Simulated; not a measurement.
# CdS monolayer: modes against uniaxial strain along the armchair direction, normal to a, with the width clamped, part 2 of 3

Wanted: the shifts of the zone-centre modes of CdS monolayer with strain.

DFT PBE, scalar-relativistic, plane waves, PAW; PAW set soft_1.

So far: The starting structure; Relaxation.

## Step 3: Tight relaxation

Phonons need small forces and stress, so the relaxation is finished with tight tolerances on 9×9×1 k points.

File input.yaml:

```yaml
crystal:
  lattice:
    - [4.2501498153, 0.0, 0.0]
    - [-2.1250749077, 3.6807377099, 0.0]
    - [0.0, 0.0, 23.8]
  atoms:
    - { symbol: Cd, position: [0.3333333333, 0.6666666667, 0.4201680672] }
    - { symbol: S, position: [0.6666666667, 0.3333333333, 0.4201680672] }
  periodic: [true, true, false]
kpoints:
  mp_grid: { grid: [9, 9, 1] }
hamiltonian:
  xc: pbe
  pseudopotentials: { kind: paw, paw: { folder: soft_1 } }
scf:
  occupations: { method: fixed }
output:
  forces: true
  stress: true
  eigenvalues: true
  write_density: true
  write_potential: true
  elf: true
  volumetric_format: npy
relax:
  adjacent_minimum: "off"
  f_tol: 0.001
  max_steps: 60
  cell: { stress_2d_tol: 0.002 }
```

Launch:

```bash
dft run input.yaml --threads 4 --pin off --max-ram 16384MiB --backend cpu --events-out ev --progress --plain --runs-dir out
```

Numbers of over 12 decimals in the logs are rounded to 6 here.

What it wrote:

```text
[...]
Crystal: 2 atoms, lattice volume = 372.320 Å³
Basis set: ecut = 420 eV, 7249 PW (Γ), exchange–correlation on 60×60×320 points (8 copies of the dense FFT grid, shifted against one another)
Bands: 17, of which v1, the nominal top of the filled ones, is band 13 counted from 1 (12 counted from 0)
Symmetry: 12 space group operations
[...]
k-points: 12 of 81 (time reversal used)
[...]
° read free of the cell's end (the report's vacuum.weakly_bound_levels)
--- Relaxed structure (1 steps of the walk, 1 accepted, 1 SCFs on fresh bases) ---
[...]
cell:  # Å, volume = 372.3197 Å³
    - [4.250150, 2.886749366579858e-11, 0.0]
    - [-2.125075, 3.680738, 0.0]
    - [0.0, 0.0, 23.8]
  atoms:
    - { symbol: Cd, position: [0.333333, 0.666667, 0.420168] }
    - { symbol: S, position: [0.666667, 0.333333, 0.420168] }
[key lines of the parts left out:]
SCF converged after 9 iterations
Free energy (F): -9157.403894 eV
Fermi energy:    -5.774875 eV
P = ½ c Tr σ = 0.0008 N/m
```

It took 6.4 s on 4 threads of Arm Neoverse V1, shared host; peak memory 0.6 GiB.

Little changed from the start: no atom moved by 0.005 Å and no cell edge by 0.1 %.

Valence density in the ab plane at fractional z = 0.420, with atoms of Cd and S within 0.2 Å of it. It is the smooth field of the valence electrons, not physical close to the nuclei.

Ten steps, logarithmic in the rise over the least value, from '0' (0 e/Å³) to '9' (23 e/Å³), each cell a mean:
```
00001222210000
00013554210000
00146876310000
01479986310000
12589985211111
23689863222222
23677532233332
22343223333332
11221123322332
10001123213321
00001233333210
00001223332100
00001123321000
00001122211000
```
Columns run along a (4.3 Å), rows up along b (4.3 Å). Atoms in or near the plane, at fractional coordinates: Cd at (0.33, 0.67), S at (0.67, 0.33).

Electrostatic potential energy in the ab plane at fractional z = 0.420, with atoms of Cd and S within 0.2 Å of it. With pseudopotentials it is smooth inside the atoms' cores, unlike the true potential.

Ten even steps from '0' (-46 eV) to '9' (-1 eV), each cell a mean:
```
99998766789999
99986444689999
99753223589999
98531123689999
87421124799999
85321236887778
75333458742257
86545786200047
88778883011048
99999860020279
99999850001689
99999862136899
99999987789999
99999988899999
```
Columns run along a (4.3 Å; values clipped at the 3rd and 97th percentile), rows up along b (4.3 Å). Atoms in or near the plane, at fractional coordinates: Cd at (0.33, 0.67), S at (0.67, 0.33).

ELF in the ab plane at fractional z = 0.420, with atoms of Cd and S within 0.2 Å of it. It is the smooth field of the valence electrons, not physical close to the nuclei.

Ten even steps from '0' (0.01) to '9' (0.93), each cell a mean:
```
00011122111000
00122332211000
11234553211111
21247973212333
22369963235665
22468632478887
22344324787787
22232248842687
21222378400587
21113686102786
11114786336864
00025788888742
00024688876410
00013444443100
```
Columns run along a (4.3 Å), rows up along b (4.3 Å). Atoms in or near the plane, at fractional coordinates: Cd at (0.33, 0.67), S at (0.67, 0.33).

The forces vanish by symmetry, within the tolerances set.

## Step 4: Modes at rest

Phonons follow from the second derivative of the energy, found here by linear response.

The modes at rest are the reference of the series.

input.yaml, the sections that differ from step 3:

```yaml
output:
  eigenvalues: true
phonons:
  method: dfpt
# crystal, kpoints, hamiltonian, scf: as in step 3
# relax: removed
```

What it wrote:

```text
Warning: crystal.symmetry: narrowed to the stabiliser of the run's FFT grids — unitary ops 12 → 6. A phonons.method: dfpt run fills in the rows of the dynamical matrix that it does not solve by its symmetry operations, which is exact only for operations that map its FFT grids onto themselves: filled in by any other, the frequencies could depend on the order in which like atoms are typed, or, by more than the grids' own error, on where the crystal sits among the grids' points. Excluded: 6 operations. The run can therefore solve more perturbations, solve them on more k-points, or both, and cost more. [rest of the remark cut]
[...]
Crystal: 2 atoms, lattice volume = 372.320 Å³
Basis set: ecut = 420 eV, 7249 PW (Γ), exchange–correlation on 60×60×320 points (8 copies of the dense FFT grid, shifted against one another)
Bands: 17, of which v1, the nominal top of the filled ones, is band 13 counted from 1 (12 counted from 0)
Symmetry: 12 space group operations
k-points: 25 of 81 (irreducible under 2 space group operations, time reversal used)
[...]
SCF iter   1: F=—  HF=-9158.192229 eV  |F-HF|=—  |Δ(HF+E_count)|=         —  Δρ=1.69e-2  dr2=2.45e0  ethr=3.10e-3  ⟨swp⟩=7.4  Hψ=2458  notcnv=0  defer=46
[...]
SCF iter   9: F=-9157.403894 eV  HF=-9157.403894 eV  |F-HF|=9.09e-12  |Δ(HF+E_count)|=  7.55e-10  Δρ=7.37e-8  dr2=1.52e-11  ethr=1.00e-12  ⟨swp⟩=23.0  Hψ=4497  notcnv=0
SCF 1 converged in 9 iterations: F = -9157.403894 eV  dr2 = 1.52e-11
[...]
DFPT response loops at Γ: preconditioner auto → none (the input reference at scf.mixing.eps_inf says where Resta's filter doesn't serve); β = 0.50; Broyden in place of MSR1
SCF converged after 9 iterations
Free energy (F): -9157.403894 eV
[...]
Internal energy: -9157.403894 eV  (E = F + TS)
E sigma→0 (E₀):  -9157.403894 eV
Fermi energy:    -5.774873 eV
[...]
--- Band table (eV; the first three rows and the last of 25) ---
  k-point 0: bands = [... 9 lower, -12.6910, -6.9604, -5.7749, -5.7749, -4.1426, -0.6294 (-0.6311°), -0.3987, 0.5288]
  k-point 1: bands = [... 9 lower, -12.6787, -6.8649, -6.5040, -5.9549, -3.4803, -0.6002 (-0.6011°), -0.2568, 0.6061]
  k-point 2: bands = [... 9 lower, -12.6444, -7.6470, -6.6079, -6.3720, -2.5938, -0.6200 (-0.6201°), 0.0567, 0.8421]
  k-point 24: bands = [... 9 lower, -12.5205, -8.8246, -7.4648, -6.1276, -1.1920, -0.8962, 0.6688, 1.4962]
  ° read free of the cell's end (the report's vacuum.weakly_bound_levels)
--- Phonons (Γ-DFPT): 4 representative perturbations + reference, on 25 of 81 k-points (Σ response iterations 19) ---
  ASR residual: 1.127e-4 → 0.000e0 eV/Å²; symmetrization residual: 1.094e-5 eV/Å²
  The last average, over the group as it would stand without the narrowing to the FFT grids, took up to 8.882e-16 eV/Å² of the zone centre's force constants
  ASR residual per site (eV/Å²): 1.13e-4 1.65e-5
  Γ frequencies (cm⁻¹): 0.00 0.00 0.00 58.64 288.72 288.72
  non-analytic LO–TO correction: not included (Born effective charges unavailable; polar crystals: no LO–TO splitting at Γ)
```

Elapsed: 24 s, on 4 threads; peak memory 1 GiB.

This step gave:

| Quantity | Value |
| --- | --- |
| sum-rule residual before enforcement | 1.13e-4 eV/Å² |
| point group | -6m2 |
| highest optical mode at the zone centre (no LO-TO term) | 288.7 cm⁻¹ |
| lowest optical zone-centre mode | 58.64 cm⁻¹ |

Without the LO-TO term. Patterns of degenerate modes are one choice out of their space. The modes at Γ (shares of kinetic energy by element, %):

```tsv
mode	frequency (cm⁻¹)	symmetry	Cd %	S %
1	0.0	acoustic	78	22
2	0.0	acoustic	78	22
3	0.0	acoustic	78	22
4	58.6	A2''	22	78
5	288.7	E'	22	78
6	288.7	E'	22	78
```

Displacements in mode 4 (58.6 cm⁻¹), the largest set to 1:
```
Cd1  0.00  0.00 -0.29
S2   0.00  0.00  1.00
```

Displacements in mode 5 (288.7 cm⁻¹), the largest set to 1:
```
Cd1  0.00 -0.29  0.00
S2   0.00  1.00  0.00
```

Before it was imposed, the acoustic sum rule was missed by 1.1e-4 eV/Å². Small misses are needed for a sound result but don't prove that mesh and cutoff are converged. The lowest optical mode is real, 58.6 cm⁻¹.

## Step 5: Relaxation of a member: uniaxial strain of +5 % along the armchair direction, normal to a, with the width clamped

The cell takes a uniaxial strain of +5 % along the armchair direction, normal to a, with the width clamped. The cell is held, and the atoms relax in it.

input.yaml, the sections that differ from step 4:

```yaml
crystal:
  lattice:
    - [4.2501498153, 0.0, 0.0]
    - [-2.1250749077, 3.8647745954, 0.0]
    - [0.0, 0.0, 23.8]
  atoms:
    - { symbol: Cd, position: [0.3359874945, 0.6719749889, 0.4201680672] }
    - { symbol: S, position: [0.6640125055, 0.3280250111, 0.4201680672] }
  periodic: [true, true, false]
output:
  forces: true
  stress: true
  eigenvalues: true
relax:
  adjacent_minimum: "off"
  f_tol: 0.001
  max_steps: 60
# kpoints, hamiltonian, scf: as in step 4
# phonons: removed
```

What it wrote:

```text
[...]
--- Relaxed structure (4 steps of the walk, 4 accepted, 0 SCFs on fresh bases) ---
  F+E_penalty+E_count = -9157.35186712 eV   max|allowed force component| = 1.235e-4 eV/Å
  cell:  # Å, volume = 390.9357 Å³
    - [4.2501498153, 2.7492851110544147e-11, 0.0]
    - [-2.125074907675, 3.864775, 0.0]
    - [0.0, 0.0, 23.8]
  atoms:
    - { symbol: Cd, position: [0.336491, 0.672982, 0.420168] }
    - { symbol: S, position: [0.663509, 0.327018, 0.420168] }
[key lines of the parts left out:]
SCF converged after 2 iterations
Free energy (F): -9157.351867 eV
Fermi energy:    -5.785605 eV
P = ½ c Tr σ = -1.5778 N/m
```

It took 17 s on 4 threads; peak memory 0.68 GiB.

No atom moved by 0.005 Å in the relaxation.

This step gave:

```
gap on the k-mesh : 1.305 eV
area per atom     : 8.213 Å²
```

The largest force component left is 0.12 meV/Å.

## Step 6: Modes of this member: uniaxial strain of +5 % along the armchair direction, normal to a, with the width clamped

The zone-centre modes follow for uniaxial strain of +5 % along the armchair direction, normal to a, with the width clamped.

input.yaml, the sections that differ from step 5:

```yaml
crystal:
  lattice:
    - [4.2501498153, 0.0, 0.0]
    - [-2.1250749077, 3.8647745954, 0.0]
    - [0.0, 0.0, 23.8]
  atoms:
    - { symbol: Cd, position: [0.3364911292, 0.6729822584, 0.4201680672] }
    - { symbol: S, position: [0.6635088708, 0.3270177416, 0.4201680672] }
  periodic: [true, true, false]
output:
  eigenvalues: true
phonons:
  method: dfpt
# kpoints, hamiltonian, scf: as in step 5
# relax: removed
```

What it wrote:

```text
[...]
Crystal: 2 atoms, lattice volume = 390.936 Å³
Basis set: ecut = 420 eV, 7673 PW (Γ), exchange–correlation on 60×60×320 points (8 copies of the dense FFT grid, shifted against one another)
Bands: 17, of which v1, the nominal top of the filled ones, is band 13 counted from 1 (12 counted from 0)
Symmetry: 4 space group operations
k-points: 25 of 81 (irreducible under 2 space group operations, time reversal used)
[...]
SCF iter   1: F=—  HF=-9158.175134 eV  |F-HF|=—  |Δ(HF+E_count)|=         —  Δρ=1.66e-2  dr2=2.60e0  ethr=3.10e-3  ⟨swp⟩=6.9  Hψ=2362  notcnv=0  defer=45
[...]
SCF iter  10: F=-9157.351867 eV  HF=-9157.351867 eV  |F-HF|=7.28e-12  |Δ(HF+E_count)|=  2.58e-10  Δρ=7.59e-8  dr2=2.52e-11  ethr=1.00e-12  ⟨swp⟩=22.2  Hψ=4389  notcnv=0
SCF 1 converged in 10 iterations: F = -9157.351867 eV  dr2 = 2.52e-11
[...]
SCF converged after 10 iterations
Free energy (F): -9157.351867 eV
[...]
Internal energy: -9157.351867 eV  (E = F + TS)
E sigma→0 (E₀):  -9157.351867 eV
Fermi energy:    -5.785610 eV
[...]
--- Band table (eV; the first three rows and the last of 25) ---
  k-point 0: bands = [... 9 lower, -12.7771, -6.8041, -6.0649, -5.7856, -4.4803, -0.6908 (-0.6920°), -0.4088, 0.4908]
  k-point 1: bands = [... 9 lower, -12.7680, -6.7533, -6.7228, -5.9316, -3.8095, -0.6827 (-0.6834°), -0.2788, 0.5556]
  k-point 2: bands = [... 9 lower, -12.7436, -7.8019, -6.5040, -6.2727, -2.8496, -0.7541 (-0.7541°), 0.0272, 0.6604]
  k-point 24: bands = [... 9 lower, -12.5750, -8.7121, -7.4430, -6.0632, -1.7070, -0.9250, 0.3150, 1.3285]
  ° read free of the cell's end (the report's vacuum.weakly_bound_levels)
[...]
ASR residual: 5.328e-5 → 0.000e0 eV/Å²; symmetrization residual: 9.265e-6 eV/Å²
[...]
ASR residual per site (eV/Å²): 2.30e-5 5.33e-5
  Γ frequencies (cm⁻¹): 0.00 0.00 0.00 81.82 245.87 248.25
[...]
```

Wall time 32 s (4 threads); peak memory 1 GiB.

Numbers from this step:

| Property | Result |
| --- | --- |
| sum-rule residual before enforcement | 5.33e-5 eV/Å² |
| point group | mm2 |
| highest optical mode at the zone centre (no LO-TO term) | 248.2 cm⁻¹ |
| lowest optical zone-centre mode | 81.82 cm⁻¹ |

Without the LO-TO term. Patterns of degenerate modes are one choice out of their space. The modes at Γ (shares of kinetic energy by element, %):

```tsv
mode	frequency (cm⁻¹)	symmetry	Cd %	S %
1	0.0	acoustic	78	22
2	0.0	acoustic	78	22
3	0.0	acoustic	78	22
4	81.8	B1	22	78
5	245.9	A1	22	78
6	248.2	B2	22	78
```

Displacements in mode 4 (81.8 cm⁻¹), the largest set to 1:
```
Cd1  0.00  0.00 -0.29
S2   0.00  0.00  1.00
```

Displacements in mode 6 (248.2 cm⁻¹), the largest set to 1:
```
Cd1 -0.29  0.00  0.00
S2   1.00  0.00  0.00
```

The lowest optical mode is real, 81.8 cm⁻¹, and the highest lies at 248.2 cm⁻¹.

Between step 4 and this run (strain 5 %) the value for the highest optical mode at the zone centre (no LO-TO term) moves from 289 cm⁻¹ to 248 cm⁻¹ (-14 %).

(Continued in part 3 of 3.)

[Logs are printed without paths, hosts, clocks, repeated set-up lines and the standing remarks that a program may print on its own settings, such as how far it seeks lower states.]

[Hosts, paths, dates, database ids (printed as entryN), source tags and the programs' standing remarks are cut or masked in the printed files.]
